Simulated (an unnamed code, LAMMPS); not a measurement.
# A frame of liquid ZrO2 from 3073 K, run at 900 K (126 atoms) in motion, part 3 of 3

Wanted: a short trajectory of a frame of liquid ZrO2 from 3073 K, run at 900 K (126 atoms) with its pair distributions.

unnamed code; Kohn-Sham DFT, PBE, PAW (set soft_2), plane waves.

The cell: 84 O and 42 Zr. The starting topology of bonds comes from the classical model. The cell was made at 3073 K but the dynamics is set to 900 K: the trajectory isn't one at 3073 K. Sampling is at Γ alone, for a cell whose shortest periodic width is 12 Å.

So far, density (g/cm³): step 5 (distances and neighbours late in the run) 4.64.

### Step 6. Single point at the last frame

The last frame is solved once more, with the analyses that the dynamics left out.

The input, input.yaml:

```yaml
crystal:
  lattice:
    - [12.28163, 0.0, 0.0]
    - [0.0, 12.28163, 0.0]
    - [0.0, 0.0, 12.28163]
  atoms:
    - { symbol: O, position: [0.06154, 0.44555, 0.75385] }
    - { symbol: O, position: [0.71673, 0.50205, 0.95632] }
    - { symbol: O, position: [0.43219, 0.37431, 0.64033] }
    - { symbol: O, position: [0.84122, 0.68806, 0.46606] }
    - { symbol: O, position: [0.81139, 0.73185, 0.06569] }
    - { symbol: O, position: [0.49601, 0.30857, 0.4584] }
    - { symbol: O, position: [0.63794, 0.90613, 0.0079] }
    - { symbol: O, position: [0.31869, 0.19102, 0.50619] }
    - { symbol: O, position: [0.38046, 0.19325, 0.78463] }
    - { symbol: O, position: [0.11883, 0.3235, 0.1983] }
    - { symbol: O, position: [0.61957, 0.25733, 0.96845] }
    - { symbol: O, position: [0.22023, 0.975, 0.4139] }
    - { symbol: O, position: [0.40553, 0.68086, 0.62004] }
    - { symbol: O, position: [0.62457, 0.51516, 0.63224] }
    - { symbol: O, position: [0.93804, 0.87057, 0.44042] }
    - { symbol: O, position: [0.26624, 0.12338, 0.26536] }
    - { symbol: O, position: [0.27285, 0.83206, 0.57431] }
    - { symbol: O, position: [0.5697, 0.46296, 0.09739] }
    - { symbol: O, position: [0.04093, 0.18404, 0.36117] }
    - { symbol: O, position: [0.90914, 0.30958, 0.99589] }
    - { symbol: O, position: [0.86093, 0.1173, 0.58852] }
    - { symbol: O, position: [0.2938, 0.95713, 0.0657] }
    - { symbol: O, position: [0.28289, 0.03849, 0.67294] }
    - { symbol: O, position: [0.81227, 0.65389, 0.71238] }
    - { symbol: O, position: [0.51687, 0.02358, 0.58269] }
    - { symbol: O, position: [0.07235, 0.35047, 0.51986] }
    - { symbol: O, position: [0.81363, 0.29339, 0.40689] }
    - { symbol: O, position: [0.07027, 0.13578, 0.59579] }
    - { symbol: O, position: [0.04471, 0.66605, 0.27649] }
    - { symbol: O, position: [0.68777, 0.26443, 0.56046] }
    - { symbol: O, position: [0.81557, 0.617, 0.23502] }
    - { symbol: O, position: [0.37499, 0.65934, 0.19659] }
    [... 88 atom lines left out ...]
    - { symbol: Zr, position: [0.84149, 0.52375, 0.3903] }
    - { symbol: Zr, position: [0.71801, 0.81971, 0.67506] }
    - { symbol: Zr, position: [0.14434, 0.91967, 0.02828] }
    - { symbol: Zr, position: [0.65514, 0.30439, 0.39597] }
    - { symbol: Zr, position: [0.08522, 0.12164, 0.20908] }
    - { symbol: Zr, position: [0.91224, 0.13388, 0.02392] }
kpoints:
  mp_grid: { grid: [1, 1, 1] }
hamiltonian:
  xc: pbe
scf:
  occupations: { method: gaussian, width: 0.05 }
output:
  forces: true
  stress: true
  populations: true
  dos:
    method: { smearing: { sigma: 0.08 } }
    de: 0.1
    projected: { site_lists: { O: [O], Zr: [Zr] } }
  eigenvalues: true
  write_density: true
  write_potential: true
  volumetric_format: npy
```

Run with:

```
dft run input.yaml --threads 4 --pin off --max-ram 8192MiB --backend cpu --events-out ev --progress --plain --runs-dir out
```

Numbers of over 12 decimals in the logs are rounded to 6 here.

The log of the run:

```text
[...]
Crystal: 126 atoms, lattice volume = 1852.542 Å³
Basis set: ecut = 420 eV, 36257 PW (Γ), exchange–correlation on 180×180×180 points (8 copies of the dense FFT grid, shifted against one another)
Bands: 630, of which v1, the nominal top of the filled ones, is band 504 counted from 1 (503 counted from 0)
Symmetry: 1 space group operations
[...]
k-points: 1
[...]
SCF iter   1: F=—  HF=-223560.649314 eV  |F-HF|=—  |Δ(HF+E_count)|=         —  Δρ=4.66e-3  dr2=3.79e-1  ethr=1.77e-3  ⟨swp⟩=4.0  Hψ=2311  notcnv=0  defer=57
[...]
SCF iter  11: F=-223560.628221 eV  HF=-223560.628221 eV  |F-HF|=2.26e-8  |Δ(HF+E_count)|=   1.20e-7  Δρ=2.08e-6  dr2=9.88e-8  ethr=9.92e-12  ⟨swp⟩=15.0  Hψ=4717  notcnv=0
SCF 1 converged in 11 iterations: F = -223560.628221 eV  dr2 = 9.88e-8
[...]
SCF converged after 11 iterations
Free energy (F): -223560.628221 eV
[...]
Internal energy: -223560.628221 eV  (E = F + TS)
E sigma→0 (E₀):  -223560.628221 eV
Fermi energy:    9.053289 eV
[...]
--- Forces (eV/Å), atoms counted from 1 ---
  atom   1  O      0.73829341     1.87346637     1.57066449
  atom   2  O      1.67328539    -0.09711872    -0.55379124
  atom   3  O     -1.94253565     0.38539534    -0.01907750
  atom   4  O      0.23665681    -1.17927588     0.46231565
  atom   5  O     -1.77860625     1.17043737    -0.92872053
  atom   6  O      0.44047381    -0.29398580    -0.90870995
  atom   7  O      0.51915996     0.47298466     0.80051159
  atom   8  O     -1.27707425    -0.07293942    -0.29577540
  atom   9  O      0.18292072     1.17395568     0.32323904
  atom  10  O     -0.06916539    -2.70022996    -2.44357677
  atom  11  O      1.14161672    -0.27604077     0.70735897
  atom  12  O      0.03523170    -1.04668811    -2.25062064
  atom  13  O      1.35258453    -0.16404880    -0.02806082
  atom  14  O     -0.75530661     0.33135184     0.35305642
[...]
atom 125  Zr     0.52540088     1.25490104     1.39221391
  atom 126  Zr     1.04428756    -2.41859291    -0.67433088
  max |Σ_I F_I| component: 1.23e-4 eV/Å
--- Stress (GPa, compression-positive) ---
       -4.275726      -1.004541       0.823708
       -1.004541      -7.576446       0.564243
        0.823708       0.564243      -3.951803
  P = ⅓ Tr σ = -5.2680 GPa (-52.680 kbar)
--- Band table (eV) ---
[...]
--- Löwdin populations: 126 sites ---
  site symbol       q [e]
     0      O      6.6545
     1      O      6.7080
     2      O      6.6004
[...]
125     Zr     10.5779
  spilling = 0.004635 (of n_electrons = 1008.000000)
```

The job ended after 61 s (4 threads of Arm Neoverse V2, shared host; peak memory 3.1 GiB; 3.9 min of CPU time).

Read from the output:

```yaml
free_energy: -223560.6282 eV
free_energy_per_atom: -1774.2907 eV/atom
scf_cycles: 11
pressure: -5.268 GPa
r_m_s_force_component: 1.185 eV/Å
longest_force: 5.344 eV/Å
fermi_energy: 9.053 eV
spacing_of_highest_filled_and_lowest_empty_level: 1.933 eV
spilling_of_the_projection: 0.004635
```

Neighbours are counted within 2.98 Å (O-Zr), the cutoffs taken from the dynamics.

Length of the force by element and coordination:

```csv
element,coordination,atoms,mean length of the force (eV/Å),spread,least,most
O,all,84,1.73,0.716,0.424,3.74
O,2,5,1.53,0.708,0.454,2.63
O,3,66,1.75,0.690,0.424,3.74
O,4,13,1.70,0.826,0.621,3.64
Zr,all,42,2.19,0.917,0.509,5.34
Zr,5,5,2.20,0.613,1.39,2.88
Zr,6,24,2.16,0.801,1.00,4.21
Zr,7,13,2.23,1.18,0.509,5.34
```

Löwdin charges by element and coordination (they lack the spilled electrons, 0.037 e an atom on average):

```
element  coordination  atoms  mean charge (e)  spread   least    most
      O           all     84           -0.670  0.0411  -0.769  -0.584
      O             2      5           -0.665  0.0591  -0.751  -0.591
      O             3     66           -0.663  0.0373  -0.743  -0.584
      O             4     13           -0.706  0.0313  -0.769  -0.647
     Zr           all     42             1.45  0.0433    1.36    1.54
     Zr             5      5             1.49  0.0382    1.42    1.54
     Zr             6     24             1.44  0.0401    1.36    1.53
     Zr             7     13             1.46  0.0398    1.40    1.53
```

Density of states as counts of states in windows of 1 eV (from the Fermi level), total and the larger projections:

```
from (eV)  to (eV)  total   O p  Zr d
      -14       -7    0.0   0.0   0.0
       -7       -6   26.3  18.0   6.8
       -6       -5  107.5  76.3  26.3
       -5       -4  114.8  88.4  21.2
       -4       -3  114.7  97.1  12.9
       -3       -2  102.1  91.3   7.6
       -2       -1   36.9  33.7   2.2
       -1        0    1.7   1.5   0.1
        0        1    1.1   0.1   0.9
        1        2   35.8   4.5  29.1
        2        3   92.5  11.6  74.3
        3        4   99.0  15.3  74.4
```

The curve was stored every 0.10 eV, coarse against its broadening of 0.08 eV, so these counts are rough.

Between -26 and -14 eV lie 168 more states.

The stored curve holds about 672 of the 1008 electrons; the rest, give or take the few that broadening carries across the Fermi level, lie in deeper levels below its range.

The levels nearest the highest filled one (over half full), pooled over k-points and spins:

```
level less the highest filled one (eV)  occupation
                                -0.602           2
                                -0.538           2
                                -0.507           2
                                -0.464           2
                                -0.421           2
                                     0           2
                                  1.93           0
                                  2.15           0
                                  2.27           0
                                  2.38           0
                                  2.45           0
                                  2.48           0
```

Electrostatic potential energy in the ac plane at fractional y = 0.319, with atoms of O and Zr within 0.2 Å of it. With pseudopotentials it is smooth inside the atoms' cores, unlike the true potential.

Values in eV, 13 rows by 16 columns, each cell a mean:
```
 12  12 -22 -10  13   7 -25   2  12  11   7 -11 -29  -7 -14   3
 -5 -12   2  11  11   1  -6   7  13  14   8 -25 -45 -16   9   9
-26 -43  -5   9   8 -15 -35  -2  10  11   9   4   0   7  11   7
  4  -2   3 -30  -6   5   1   6  -3 -21  -4  10  13  14 -13 -20
 13  13  12  -3  -6   3   6   4 -21 -48 -21   9  14  14   4   1
  6   1  11  -5 -38 -13   9  12   5  -5   2   6  14  10   1  -1
 -1 -10  10   6  -1   4  11  -6 -11   7  -1   6  12   8  -5  -9
  6  -4  -2   9   7   8   6  -5  -8 -13 -45 -23  -9 -17   9   7
  3 -27 -22   6  11   6   1   7  11  -2 -25  -8   8   9  14  12
  9  -4  -3  10  12   1   0  11  12   9  10  11  13  13  10  10
 10 -17 -20   7   6 -18 -19   3  -2   7  13  14  13   8  -1   1
 10  12   9  -4  -9   5   6 -26 -45  -8  10  13  12   8   1   3
 13  14  10   5   4   7  -8  -8 -16   3  11  10   8   7 -19   0
```
Columns run along a (12.3 Å; values clipped at the 3rd and 97th percentile), rows up along c (12.3 Å). Atoms in or near the plane, at fractional coordinates: O at (0.50, 0.46), O at (0.12, 0.20), O at (0.91, 0.00), O at (0.37, 0.20), O at (0.22, 0.71), O at (0.40, 0.98), O at (0.93, 0.71), Zr at (0.77, 0.90), Zr at (0.59, 0.66), Zr at (0.66, 0.40).

Valence density in the ac plane at fractional y = 0.319, with atoms of O and Zr within 0.2 Å of it. It is the smooth field of the valence electrons, not physical close to the nuclei.

Values in e/Å³, 13 rows by 16 columns, each cell a mean:
```
0.1 0.3 3.5 2.3 0.2 0.7 4.0 1.1 0.1 0.5 0.6 1.0 2.2 1.0 2.6 0.9
0.5 1.0 0.7 0.4 0.1 0.3 0.8 0.2 0.2 0.2 0.2 1.8 3.4 1.2 0.1 0.1
1.7 3.1 0.6 0.4 0.2 1.1 2.3 0.5 0.4 0.3 0.1 0.2 0.4 0.2 0.2 0.3
0.5 0.5 0.7 4.5 1.7 0.3 0.4 0.3 0.6 1.6 0.5 0.1 0.1 0.2 2.8 3.4
0.1 0.1 0.2 1.2 1.0 0.3 0.7 0.8 1.5 3.7 1.6 0.2 0.0 0.1 1.0 1.1
0.7 1.2 0.2 0.6 2.5 1.0 0.2 0.3 0.3 0.7 0.8 0.8 0.1 0.1 0.3 0.4
1.1 2.2 0.3 0.2 0.5 0.2 0.2 2.0 2.5 0.3 0.6 0.4 0.3 0.4 0.6 0.8
0.2 0.7 0.5 0.3 0.8 0.4 0.2 1.7 2.0 1.2 3.5 1.8 1.9 2.8 0.3 0.1
0.2 1.8 1.4 0.2 0.3 0.2 0.3 0.1 0.1 0.6 2.0 0.8 0.5 0.6 0.1 0.1
0.1 1.1 1.2 0.1 0.1 1.1 1.2 0.1 0.2 0.6 0.2 0.0 0.0 0.0 0.0 0.1
0.2 3.0 3.3 0.3 0.3 3.1 3.1 0.4 0.5 0.2 0.1 0.0 0.1 0.1 0.3 0.3
0.1 0.2 0.3 0.5 0.7 0.3 0.4 1.8 3.4 0.7 0.0 0.0 0.0 0.1 0.3 0.2
0.1 0.1 0.5 0.5 0.2 0.4 2.0 1.2 1.3 0.4 0.2 0.1 0.1 0.5 3.1 1.2
```
Columns run along a (12.3 Å), rows up along c (12.3 Å). Atoms in or near the plane, at fractional coordinates: O at (0.50, 0.46), O at (0.12, 0.20), O at (0.91, 0.00), O at (0.37, 0.20), O at (0.22, 0.71), O at (0.40, 0.98), O at (0.93, 0.71), Zr at (0.77, 0.90), Zr at (0.59, 0.66), Zr at (0.66, 0.40).

Mean Löwdin charges: O -0.67, Zr +1.45 e (they miss 0.46 % of the electrons, so they add up to more than the cell's charge). The largest share in the top eV of filled states is O p (92 % of the projected weight), and in the lowest eV of empty states Zr d (83 % of the projected weight).

A closer look about O10, which has 4 bonded neighbours where the commonest count for O is 3: 13 atoms, nearest first, numbered in the order of the input, with positions taken from that point.

| atom | x | y | z | distance (Å) | bonds | Löwdin charge (e) | Fx | Fy | Fz (eV/Å) |
| --- | --- | --- | --- | --- | --- | --- | --- | --- | --- |
| O10 | 0.00 | 0.00 | 0.00 | 0.00 | 4 | -0.67 | -0.07 | -2.70 | -2.44 |
| Zr99 | -0.09 | 0.55 | 1.86 | 1.94 | 6 | 1.43 | 1.53 | 1.15 | 1.19 |
| Zr117 | 1.66 | 0.81 | -1.21 | 2.21 | 6 | 1.49 | -1.53 | 0.15 | -1.19 |
| O47 | 0.86 | 2.11 | 0.62 | 2.36 | 3 | -0.67 | 0.23 | 0.32 | -0.66 |
| Zr125 | -0.41 | -2.48 | 0.13 | 2.52 | 6 | 1.44 | 0.53 | 1.25 | 1.39 |
| Zr91 | -2.42 | 0.92 | -0.57 | 2.65 | 6 | 1.41 | 3.48 | 0.00 | -1.63 |
| O37 | -2.15 | -1.66 | -0.23 | 2.73 | 3 | -0.60 | -0.91 | -0.31 | -1.78 |
| O19 | -0.96 | -1.71 | 2.00 | 2.80 | 3 | -0.73 | 0.91 | 0.74 | 0.45 |
| O66 | -1.94 | 1.53 | 1.36 | 2.82 | 3 | -0.63 | 0.92 | -0.62 | 0.85 |
| O55 | 3.05 | -0.12 | 0.05 | 3.05 | 3 | -0.70 | 0.67 | -0.28 | -0.76 |
| O35 | 0.64 | 0.15 | -3.02 | 3.09 | 2 | -0.75 | -0.45 | 0.01 | 0.02 |
| O16 | 1.81 | -2.46 | 0.82 | 3.16 | 3 | -0.59 | -1.42 | 3.29 | -1.09 |
| O51 | 1.94 | 0.67 | 2.53 | 3.26 | 3 | -0.67 | -0.90 | -1.41 | -0.12 |

The column of bonds counts only the pairs O-Zr within 2.98 Å; other neighbours, such as metal atoms beside each other in a compound, aren't counted, and periodic images can show an atom twice.

### Step 7. Summary of results

```yaml
mean_temperature_second_half: 1398 K
temperature_swing_second_half: 46.19 K
slope_of_the_conserved_energy_against_time_by_least_squares: -0.7407 meV/atom/ps
free_energy_per_atom: -1774.2907 eV/atom
pressure: -5.268 GPa
r_m_s_force_component: 1.185 eV/Å
spacing_of_highest_filled_and_lowest_empty_level: 1.933 eV
wall_time_of_the_3_dft_runs: 32 min
```

**Reading.** Over the second half of 80 fs the temperature averages 1398 K, falling from about 1455 to 1356 K (means over the first and last quarter of that half). The conserved energy stays within 0.12 meV/atom, peak to peak. The mean temperature of 1398 K lies well off the 900 K of the input, so the thermostat hasn't yet brought the run to equilibrium. The count of bonds goes from 261 in the first frame to 260 in the last, by one set of cutoffs: 9 pairs passed out of them and 8 came within. The run spans 0.08 ps, too short for its means to be equilibrium values. Counting bonds as in the table, 79 % of O atoms have 3 and 57 % of Zr atoms have 6 bonded neighbours. Between filled and empty levels lie 1.93 eV (at Γ alone); a semilocal functional tends to put such gaps too low. In a disordered cell it changes from sample to sample and from frame to frame.

What to keep in mind: The starting topology of bonds comes from the classical model; in DFT 9 of its 261 bonded pairs passed out of the cutoffs and 8 came within them. The stress is far from hydrostatic: its diagonal is -4.3, -7.6, -4.0 GPa, compression counted positive. The pressure of -5.3 GPa is that of one thermal frame at a volume set beforehand, without the kinetic term.

[Logs are printed without paths, hosts, clocks, repeated set-up lines and the standing remarks that a program may print on its own settings, such as how far it seeks lower states.]

[Hosts, paths, dates, database ids (printed as entryN), source tags and the programs' standing remarks are cut or masked in the printed files.]
